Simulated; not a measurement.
# Slab bands of 2 layers of Tl on Cu(111)

Wanted: the bands of 2 layers of Tl on Cu(111), and its levels against the vacuum.

Calculated with an electronic-structure code; plane-wave DFT, PBE, built-in PAW, in the first sound run; inputs show where later runs differ.

### 1. The structure

The cell holds 10 atoms: 8 Cu and 2 Tl. Its edges and angles: a = 2.553 Å, b = 2.553 Å, c = 36.758 Å, α = 90.0°, β = 90.0°, γ = 60.0°. Vacuum lies along c.

### 2. Relaxation

The structure is relaxed first, because levels and dipoles at a surface follow the positions of the outer atoms.

File input.yaml:

```yaml
crystal:
  lattice:
    - [2.5526554801, 0.0, 0.0]
    - [1.27632774, 2.2106644929, 0.0]
    - [0.0, 0.0, 36.758110246]
  atoms:
    - { symbol: Cu, position: [0.0, 0.0, 0.2448439253] }
    - { symbol: Cu, position: [0.3333333333, 0.3333333333, 0.3015452752] }
    - { symbol: Cu, position: [0.6666666667, 0.6666666667, 0.3582466252] }
    - { symbol: Cu, position: [0.0, 0.0, 0.4149479751] }
    - { symbol: Cu, position: [0.3333333333, 0.3333333333, 0.471649325] }
    - { symbol: Cu, position: [0.6666666667, 0.6666666667, 0.528350675] }
    - { symbol: Cu, position: [0.0, 0.0, 0.5850520249] }
    - { symbol: Cu, position: [0.3333333333, 0.3333333333, 0.6417533748] }
    - { symbol: Tl, position: [0.6666666667, 0.6666666667, 0.6984547248] }
    - { symbol: Tl, position: [0.0, 0.0, 0.7551560747] }
kpoints:
  mp_grid: { grid: [18, 18, 1] }
hamiltonian:
  xc: pbe
scf:
  occupations: { method: fermi_dirac, width: 0.1 }
  convergence: { dr2_threshold: 1.0e-08 }
efield:
  axis: 3
  dipole_correction: true
  ramp_position: 0.97
  ramp_width: 0.06
relax:
  f_tol: 0.01
  max_steps: 60
  constraints: [{ sites: [2, 3, 4, 5] }]
output:
  write_potential: true
  write_density: true
  volumetric_format: npy
```

Launch:

```console
> dft run input.yaml --threads 8 --pin off --max-ram 12288MiB --backend cpu --events-out ev --progress --plain --runs-dir out
```

Numbers of over 12 decimals in the logs are rounded to 6 here.

The log of the run:

```text
Engine: dft, aarch64-unknown-linux-gnu
Pseudopotentials: kind: paw
Pseudopotential: Cu, paw, valence charge 19, recommended cutoff 420 eV (normal), Cu.paw
Pseudopotential: Tl, paw, valence charge 13, recommended cutoff 420 eV (normal), Tl.paw
Functional definition: PBE
  parameter kappa = 0.804
  parameter beta = 0.066725
  exchange = pbe_x(kappa = kappa, mu = beta*pi^2/3)
  correlation = pbe_c(beta = beta)
Crystal: 10 atoms, lattice volume = 207.428 Å³
Basis set: ecut = 420 eV, 4137 PW (Γ), exchange–correlation on 36×36×500 points (8 copies of the dense FFT grid, shifted against one another)
Bands: 107, of which v1, the nominal top of the filled ones, is band 89 counted from 1 (88 counted from 0)
Symmetry: 6 space group operations
Space group: P3m1 (ITA 156), of the structure as read, at distance tolerance 5.9e-5 Å
k-points: 37 of 324 (time reversal used)
Non-local potential: Cu, projectors of the file, l = 0: 3, l = 1: 2, l = 2: 3, l = 3: 1
Non-local potential: Tl, projectors of the file, l = 0: 2, l = 1: 2, l = 2: 2, l = 3: 1
PAW form: soft (Blöchl's): semilocal exchange-correlation on the pseudo side does not see the compensation charge
PAW one-centre angular grid: Cu, 590 points (default); XC on 64 Gauss nodes
PAW one-centre angular grid: Tl, 590 points (default); XC on 64 Gauss nodes
Initial density: superposition of atomic densities (neutral atoms: chi_scale 0, normalization atom), corrected by the library's trained network
Initial wavefunctions: pseudopotential atomic-orbital guess
Functional: x = pbe(κ = 0.804, μ = 0.219515), c = pbe(β = 0.066725)
SCF iter   1: F=—  HF=-75877.775900 eV  |F-HF|=—  |Δ(HF+E_count)|=         —  Δρ=1.60e-2  dr2=4.26e1  ethr=1.77e-3  p=0.087 e·Å  D=7.58e-2 V/Å  ΔV_dip=-2.79 eV  dr2_dipole=3.48e1  V_vac-E_F(+/−)=2.26/5.05 eV  ⟨swp⟩=9.5  Hψ=19576  notcnv=0  defer=169
efield: sawtooth ramp at fractional position 0.9700 (set: `efield.ramp_position`, or a place that a band, a saddle search or an elastic batch's reference lends), width 0.0600; the density the first Hamiltonian is built on has a dipole p = 0.087 e·Å; the dipole correction subtracts the counter field D = 7.58e-2 V/Å, which shifts the + side's vacuum level by -2.79 eV against the − side's; the planar-averaged density in the ramp window peaks in size at 8.0e-5 e/Å³
preconditioner: auto → LDOS  [metal: Δε(μ)=0.037 eV  Ē_g=10.876 eV  σ=0.100 eV  W_gap=0.09  n_scr=30 (ndim 8)  ℏωp=27.5 eV  f_vac=0.408  D(μ)=3.24/eV (n_scr^D=18)  β→1.0]
SCF iter   2: F=—  HF=-75877.167856 eV  |F-HF|=—  |Δ(HF+E_count)|=   6.08e-1  Δρ=7.00e-3  dr2=2.26e0  ethr=1.77e-3  p=0.075 e·Å  D=6.55e-2 V/Å  ΔV_dip=-2.41 eV  dr2_dipole=1.80e0  V_vac-E_F(+/−)=2.50/4.91 eV  ⟨swp⟩=2.6  Hψ=4988  notcnv=0  defer=262
SCF iter   3: F=—  HF=-75877.184156 eV  |F-HF|=—  |Δ(HF+E_count)|=   1.63e-2  Δρ=1.26e-2  dr2=4.48e-1  ethr=1.27e-3  p=0.062 e·Å  D=5.43e-2 V/Å  ΔV_dip=-2.00 eV  dr2_dipole=2.10e-1  V_vac-E_F(+/−)=2.78/4.77 eV  ⟨swp⟩=2.2  Hψ=5197  notcnv=0  defer=269
SCF iter   4: F=—  HF=-75877.129961 eV  |F-HF|=—  |Δ(HF+E_count)|=   5.42e-2  Δρ=1.70e-3  dr2=4.00e-2  ethr=2.52e-4  p=0.064 e·Å  D=5.55e-2 V/Å  ΔV_dip=-2.04 eV  dr2_dipole=2.10e-2  V_vac-E_F(+/−)=2.76/4.80 eV  ⟨swp⟩=2.0  Hψ=5971  notcnv=0  defer=272
SCF iter   5: F=—  HF=-75877.129519 eV  |F-HF|=—  |Δ(HF+E_count)|=   4.41e-4  Δρ=5.05e-4  dr2=2.58e-3  ethr=2.25e-5  p=0.062 e·Å  D=5.45e-2 V/Å  ΔV_dip=-2.00 eV  dr2_dipole=1.52e-3  V_vac-E_F(+/−)=2.80/4.81 eV  ⟨swp⟩=2.0  Hψ=4806  notcnv=0  defer=263
SCF iter   6: F=—  HF=-75877.129817 eV  |F-HF|=—  |Δ(HF+E_count)|=   2.97e-4  Δρ=3.17e-4  dr2=2.18e-4  ethr=1.45e-6  p=0.061 e·Å  D=5.31e-2 V/Å  ΔV_dip=-1.95 eV  dr2_dipole=1.11e-5  V_vac-E_F(+/−)=2.85/4.80 eV  ⟨swp⟩=2.1  Hψ=5871  notcnv=0  defer=263
SCF iter   7: F=—  HF=-75877.129874 eV  |F-HF|=—  |Δ(HF+E_count)|=   5.73e-5  Δρ=1.83e-4  dr2=1.02e-4  ethr=1.23e-7  p=0.060 e·Å  D=5.25e-2 V/Å  ΔV_dip=-1.93 eV  dr2_dipole=5.98e-5  V_vac-E_F(+/−)=2.87/4.80 eV  ⟨swp⟩=2.9  Hψ=7158  notcnv=0  defer=263
SCF iter   8: F=—  HF=-75877.129874 eV  |F-HF|=—  |Δ(HF+E_count)|=   3.63e-7  Δρ=6.34e-5  dr2=7.70e-6  ethr=5.72e-8  p=0.060 e·Å  D=5.24e-2 V/Å  ΔV_dip=-1.92 eV  dr2_dipole=8.45e-8  V_vac-E_F(+/−)=2.88/4.80 eV  ⟨swp⟩=2.5  Hψ=6435  notcnv=0  defer=263
SCF iter   9: F=—  HF=-75877.129651 eV  |F-HF|=—  |Δ(HF+E_count)|=   2.22e-4  Δρ=1.92e-5  dr2=5.30e-7  ethr=4.33e-9  p=0.060 e·Å  D=5.23e-2 V/Å  ΔV_dip=-1.92 eV  dr2_dipole=3.48e-8  V_vac-E_F(+/−)=2.88/4.80 eV  ⟨swp⟩=2.9  Hψ=6396  notcnv=0  defer=264
SCF iter  10: F=—  HF=-75877.129652 eV  |F-HF|=—  |Δ(HF+E_count)|=   4.63e-7  Δρ=1.07e-5  dr2=1.89e-7  ethr=2.98e-10  p=0.060 e·Å  D=5.22e-2 V/Å  ΔV_dip=-1.92 eV  dr2_dipole=2.31e-8  V_vac-E_F(+/−)=2.88/4.80 eV  ⟨swp⟩=2.6  Hψ=6759  notcnv=0  defer=264
SCF iter  11: F=—  HF=-75877.129652 eV  |F-HF|=—  |Δ(HF+E_count)|=   2.00e-7  Δρ=3.93e-6  dr2=5.49e-8  ethr=1.06e-10  p=0.060 e·Å  D=5.22e-2 V/Å  ΔV_dip=-1.92 eV  dr2_dipole=1.35e-8  V_vac-E_F(+/−)=2.88/4.80 eV  ⟨swp⟩=2.1  Hψ=5426  notcnv=0  defer=264
SCF iter  12: F=—  HF=-75877.129652 eV  |F-HF|=—  |Δ(HF+E_count)|=   5.12e-8  Δρ=1.36e-6  dr2=1.53e-8  ethr=3.08e-11  p=0.060 e·Å  D=5.22e-2 V/Å  ΔV_dip=-1.92 eV  dr2_dipole=4.49e-9  V_vac-E_F(+/−)=2.88/4.80 eV  ⟨swp⟩=2.0  Hψ=4840  notcnv=0  defer=264
SCF iter  13: F=-75877.129652 eV  HF=-75877.129652 eV  |F-HF|=5.82e-10  |Δ(HF+E_count)|=   2.11e-8  Δρ=1.23e-6  dr2=4.50e-9  ethr=5.62e-12  p=0.060 e·Å  D=5.22e-2 V/Å  ΔV_dip=-1.92 eV  dr2_dipole=1.55e-10  V_vac-E_F(+/−)=2.88/4.80 eV  ⟨swp⟩=10.1  Hψ=27826  notcnv=0
SCF 1 converged in 13 iterations: F = -75877.129652 eV  dr2 = 4.50e-9
  greatest PAW one-centre occupation: 1.000 electrons in one spin orbital (limit 2), on the Cu atom at site 0 (counted from 0), in its partial waves of l = 0
relax step   1: F+E_penalty+E_count = -75877.12965216 eV  Δ(F+E_penalty+E_count) = +0.000e0 eV  max|allowed force component| = 1.200e1 eV/Å  Δτ_max = 0.0000 Å  (13 SCF iters, accepted)
Initial density: handed on by an earlier stage of this run
Initial wavefunctions: those handed on with the density
iter 1 solved again at ethr=7.91e-5 eV; its pass at ethr=3.10e-3 eV (dr2=1.41e-1 eV) is discarded
SCF iter   1: F=—  HF=-75879.580590 eV  |F-HF|=—  |Δ(HF+E_count)|=         —  Δρ=8.15e-3  dr2=1.32e-1  ethr=7.91e-5  p=0.060 e·Å  D=5.22e-2 V/Å  ΔV_dip=-1.92 eV  dr2_dipole=8.25e-2  V_vac-E_F(+/−)=2.86/4.78 eV  ⟨swp⟩=2.0  Hψ=18697  notcnv=0  defer=165
[...]
SCF iter   1: F=—  HF=-75882.747641 eV  |F-HF|=—  |Δ(HF+E_count)|=         —  Δρ=5.81e-4  dr2=4.96e-4  ethr=2.57e-6  p=0.039 e·Å  D=3.44e-2 V/Å  ΔV_dip=-1.27 eV  dr2_dipole=3.07e-5  V_vac-E_F(+/−)=3.54/4.80 eV  ⟨swp⟩=4.7  Hψ=11890  notcnv=0  defer=253
efield: sawtooth ramp at fractional position 0.9700 (set: `efield.ramp_position`, or a place that a band, a saddle search or an elastic batch's reference lends), width 0.0600; the density the first Hamiltonian is built on has a dipole p = 0.039 e·Å; the dipole correction subtracts the counter field D = 3.44e-2 V/Å, which shifts the + side's vacuum level by -1.27 eV against the − side's; the planar-averaged density in the ramp window peaks in size at 1.5e-4 e/Å³
preconditioner: auto → LDOS  [metal: Δε(μ)=0.032 eV  Ē_g=10.567 eV  σ=0.100 eV  W_gap=0.08  n_scr=30 (ndim 8)  ℏωp=27.5 eV  f_vac=0.349  D(μ)=3.36/eV (n_scr^D=20)  β→1.0]
SCF iter   2: F=—  HF=-75882.747639 eV  |F-HF|=—  |Δ(HF+E_count)|=   2.29e-6  Δρ=1.41e-4  dr2=8.88e-5  ethr=2.79e-7  p=0.040 e·Å  D=3.45e-2 V/Å  ΔV_dip=-1.27 eV  dr2_dipole=3.74e-5  V_vac-E_F(+/−)=3.53/4.80 eV  ⟨swp⟩=2.0  Hψ=5736  notcnv=0  defer=254
SCF iter   3: F=—  HF=-75882.747643 eV  |F-HF|=—  |Δ(HF+E_count)|=   3.71e-6  Δρ=1.47e-4  dr2=5.99e-5  ethr=4.99e-8  p=0.040 e·Å  D=3.45e-2 V/Å  ΔV_dip=-1.27 eV  dr2_dipole=3.40e-6  V_vac-E_F(+/−)=3.53/4.80 eV  ⟨swp⟩=2.3  Hψ=5977  notcnv=0  defer=254
SCF iter   4: F=—  HF=-75882.747607 eV  |F-HF|=—  |Δ(HF+E_count)|=   3.61e-5  Δρ=9.87e-5  dr2=1.37e-5  ethr=3.37e-8  p=0.039 e·Å  D=3.44e-2 V/Å  ΔV_dip=-1.27 eV  dr2_dipole=1.43e-7  V_vac-E_F(+/−)=3.54/4.80 eV  ⟨swp⟩=2.1  Hψ=6499  notcnv=0  defer=254
SCF iter   5: F=—  HF=-75882.747398 eV  |F-HF|=—  |Δ(HF+E_count)|=   2.09e-4  Δρ=2.76e-5  dr2=1.54e-6  ethr=7.69e-9  p=0.039 e·Å  D=3.44e-2 V/Å  ΔV_dip=-1.27 eV  dr2_dipole=2.10e-7  V_vac-E_F(+/−)=3.54/4.80 eV  ⟨swp⟩=2.2  Hψ=6405  notcnv=0  defer=254
SCF iter   6: F=—  HF=-75882.747398 eV  |F-HF|=—  |Δ(HF+E_count)|=   9.12e-8  Δρ=1.07e-5  dr2=2.06e-7  ethr=8.63e-10  p=0.039 e·Å  D=3.44e-2 V/Å  ΔV_dip=-1.27 eV  dr2_dipole=3.12e-8  V_vac-E_F(+/−)=3.54/4.80 eV  ⟨swp⟩=2.5  Hψ=5856  notcnv=0  defer=254
SCF iter   7: F=—  HF=-75882.747398 eV  |F-HF|=—  |Δ(HF+E_count)|=   2.45e-8  Δρ=5.57e-6  dr2=5.68e-8  ethr=1.16e-10  p=0.039 e·Å  D=3.44e-2 V/Å  ΔV_dip=-1.27 eV  dr2_dipole=1.72e-8  V_vac-E_F(+/−)=3.54/4.80 eV  ⟨swp⟩=2.1  Hψ=5744  notcnv=0  defer=254
SCF iter   8: F=-75882.747398 eV  HF=-75882.747398 eV  |F-HF|=6.77e-9  |Δ(HF+E_count)|=   6.08e-9  Δρ=1.75e-6  dr2=7.69e-9  ethr=5.62e-12  p=0.039 e·Å  D=3.44e-2 V/Å  ΔV_dip=-1.27 eV  dr2_dipole=2.98e-9  V_vac-E_F(+/−)=3.54/4.80 eV  ⟨swp⟩=8.3  Hψ=29070  notcnv=0
WARN: efield: at this solve's end the planar-averaged density reaches 1.29e-4 e/Å³ inside the ramp window [0.9428, 0.0572] (bound 1e-5 e/Å³), and -4.16e-5 e/Å³ on another of its planes; the window's nearer edge stands 4.03 Å from this solve's nearest atom along the axis. Its work functions, free energy, forces, stress, dipole, levels and responses can be off, and this figure does not tell by how much. The cell may have no vacuum along `efield.axis`. A short vacuum, a low `basis.ecutwfc` or `basis.ecutrho_ratio` and negative occupations (`scf.occupations.method`) can put density there. See the manual's quickstart, § The vacuum guard
SCF 17 converged in 8 iterations: F = -75882.747398 eV  dr2 = 7.69e-9
relax step  17: F+E_penalty+E_count = -75882.74739783 eV  Δ(F+E_penalty+E_count) = -6.447e-5 eV  max|allowed force component| = 6.333e-3 eV/Å  Δτ_max = 0.0311 Å  (8 SCF iters, accepted)
NSCF: frozen V_eff on 37 k-points
the band table was solved once a step of the walk had ended and its energy, with any forces and stress, was formed, with the checks that follow a solve (19655 applications of the Hamiltonian). They found nothing against the state; the energy, forces and stress were not computed again (output.eigenvalues in the input reference)
WARN: The output density's exchange-correlation potential varies sharply where the density is thin. Do not read a vacuum level from v_tot or v_xc, or from such a field of the output density. On a cell that repeats whose density bears no net charge and no dipole along the vacuum's axis use v_es (v_loc + v_h of the components); under efield.dipole_correction with no amplitude use v_es + v_field, which holds any externa [...]
SCF converged after 8 iterations
Free energy (F): -75882.747398 eV
Harris-Foulkes:  -75882.747398 eV  (|F-HF|=6.77e-9)
Internal energy: -75882.637476 eV  (E = F + TS)
E sigma→0 (E₀):  -75882.692437 eV
Entropy (-TS):   -0.109922 eV (-10.992 meV/atom)
Fermi energy:    9.507712 eV
Dipole field:    D = 0.034491 V/Å  (p = 0.039538 e·Å, saw-weighted, corrected)
Work function:   Φ+ = 3.5353 eV (in doubt: plateau slope 1.3e-2 eV/Å)   Φ− = 4.8048 eV
Levels:          The Fermi level and band energies are counted from a zero that moves with the ramp; work functions are not
Vacuum region:   at the solve's end the planar-averaged density reaches 1.29e-4 e/Å³ inside the ramp window [0.9428, 0.0572] (bound 1e-5 e/Å³), and -4.16e-5 e/Å³ on another of its planes
--- Per-component energies (eV) ---
  E_band       = -4041.507294
  E_kinetic    = 3089.598250
  E_local      = -597618.447076  (includes V_loc(G=0)·N_el)
  E_nonlocal   = 3759.431211
  E_hartree    = 296058.085006
  E_xc         = -1184.247404
  E_vxc        = -1217.715771  (∫ρ·V_xc dr)
  E_paw        = -33639.057536  (= ΣΔE_a)
  E_vpaw       = -4172.358377  (= ΣTr[D̂ρ^β])
  E_aug_tail   = 0.002293  (compensation charges beyond the density's cutoff)
  E_efield     = 0.000682  (sawtooth field / dipole correction)
  E_vefield    = 1.849782  (∫n·V_field dr)
  E_ewald      = 253651.997099
  E_smearing   = -0.109922  (= −TS)
  E_closure    = -0.000000  (closes the sum)
  Σ components = -75882.747398   (vs F -75882.747398, Δ=0.00e0)
--- Forces (eV/Å), atoms counted from 1 ---
  atom   1  Cu     0.00000000    -0.00000000     0.00125060
  atom   2  Cu     0.00000000    -0.00000000    -0.00060707
  atom   3  Cu    -0.00000000     0.00000000    -0.06533950
  atom   4  Cu     0.00000000     0.00000000    -0.01982008
  atom   5  Cu    -0.00000000     0.00000000     0.00749820
  atom   6  Cu     0.00000000    -0.00000000     0.08076259
  atom   7  Cu    -0.00000000    -0.00000000    -0.00633326
  atom   8  Cu     0.00000000     0.00000000     0.00157998
  atom   9  Tl     0.00000000    -0.00000000     0.00057281
  atom  10  Tl     0.00000000     0.00000000     0.00042033
  max |Σ_I F_I| component: 1.54e-5 eV/Å
--- Band table (eV; the first three rows and the last of 37) ---
  k-point 0: bands = [... 85 lower, 7.5246, 7.6376, 7.6829, 7.6829, 7.8171, 7.8171, 7.9034, 7.9034, ... 14 higher]
  k-point 1: bands = [... 85 lower, 7.5279, 7.5880, 7.6850, 7.7265, 7.8193, 7.8604, 7.9049, 8.2716, ... 14 higher]
  k-point 2: bands = [... 85 lower, 7.5357, 7.5578, 7.6899, 7.8028, 7.8252, 7.9092, 8.1882, 8.8332, ... 14 higher]
  k-point 36: bands = [... 85 lower, 10.5561, 10.7815, 10.8267, 12.7980, 12.8036, 12.8062, 12.9493, 12.9606, ... 14 higher]
--- Relaxed structure (17 steps of the walk, 17 accepted, 0 SCFs on fresh bases) ---
  F+E_penalty+E_count = -75882.74739783 eV   max|allowed force component| = 6.333e-3 eV/Å
  atoms:
    - { symbol: Cu, position: [-3.7806406845582747e-19, 1.8903203422791427e-19, 0.244489] }
    - { symbol: Cu, position: [0.333333, 0.333333, 0.301247] }
    - { symbol: Cu, position: [0.666667, 0.666667, 0.3582466252] }
    - { symbol: Cu, position: [0.0, 0.0, 0.4149479751] }
    - { symbol: Cu, position: [0.333333, 0.333333, 0.471649] }
    - { symbol: Cu, position: [0.666667, 0.666667, 0.528350675] }
    - { symbol: Cu, position: [4.20886855639699e-19, -2.104434278198513e-19, 0.585447] }
    - { symbol: Cu, position: [0.333333, 0.333333, 0.642491] }
    - { symbol: Tl, position: [0.666667, 0.666667, 0.716982] }
    - { symbol: Tl, position: [8.311218364738659e-17, -4.155609182369331e-17, 0.833136] }
```

Elapsed: 4.8 min, on 8 threads of Arm Neoverse V1, shared host; peak memory 1.6 GiB.

The steps of the relaxation:

| step | energy less that of the first step (eV) | largest force component (eV/Å) |
| --- | --- | --- |
| 1 | 0.0000 | 12.0012 |
| 2 | -2.4336 | 5.3678 |
| 3 | -3.5725 | 3.2102 |
| 4 | -4.2643 | 2.1190 |
| 5 | -4.6687 | 1.4285 |
| 6 | -4.9220 | 1.0970 |
| 7 | -5.1182 | 0.8600 |
| 8 | -5.2699 | 0.6652 |
| 9 | -5.3854 | 0.4981 |
| 10 | -5.4710 | 0.3612 |
| 11 | -5.5317 | 0.2414 |
| 12 | -5.5732 | 0.1611 |
| 13 | -5.5985 | 0.0914 |
| 14 | -5.6122 | 0.0439 |
| 15 | -5.6172 | 0.0124 |
| 16 | -5.6177 | 0.0040 |
| 17 | -5.6177 | 0.0063 |

Forces are held to the 6 operations that the run works with; a distortion that breaks them can't arise in this run.

The atoms that moved most (Å):

| atom | dx | dy | dz | length |
| --- | --- | --- | --- | --- |
| Tl10 | 0.000 | 0.000 | 2.866 | 2.866 |
| Tl9 | 0.000 | 0.000 | 0.681 | 0.681 |
| Cu8 | 0.000 | 0.000 | 0.027 | 0.027 |
| Cu7 | 0.000 | 0.000 | 0.015 | 0.015 |
| Cu1 | 0.000 | 0.000 | -0.013 | 0.013 |
| Cu2 | 0.000 | 0.000 | -0.011 | 0.011 |

Numbers from this step:

- energy at zero smearing: -75882.6924 eV
- work function, upper face: 3.535 eV
- work function, lower face: 4.805 eV
- dipole along the normal: 0.03954 e·Å
- step between the vacuum levels: -1.269 eV

The relaxation took 17 steps and lowered the energy by 5.6 eV; the largest force on the free atoms ends at 0.0063 eV/Å.

The work function of the upper face is 3.54 eV. The program marks this work function as in doubt.

[end of part 1 of 3]

[Logs are printed without paths, hosts, clocks, repeated set-up lines and the standing remarks that a program may print on its own settings, such as how far it seeks lower states.]

[Hosts, paths, dates, database ids (printed as entryN), source tags and the programs' standing remarks are cut or masked in the printed files.]

[Maps of the electrostatic potential energy from the program leave out the sawtooth potential of an applied field or a dipole correction, so their vacuum need not be flat; planar profiles and work functions include it.]
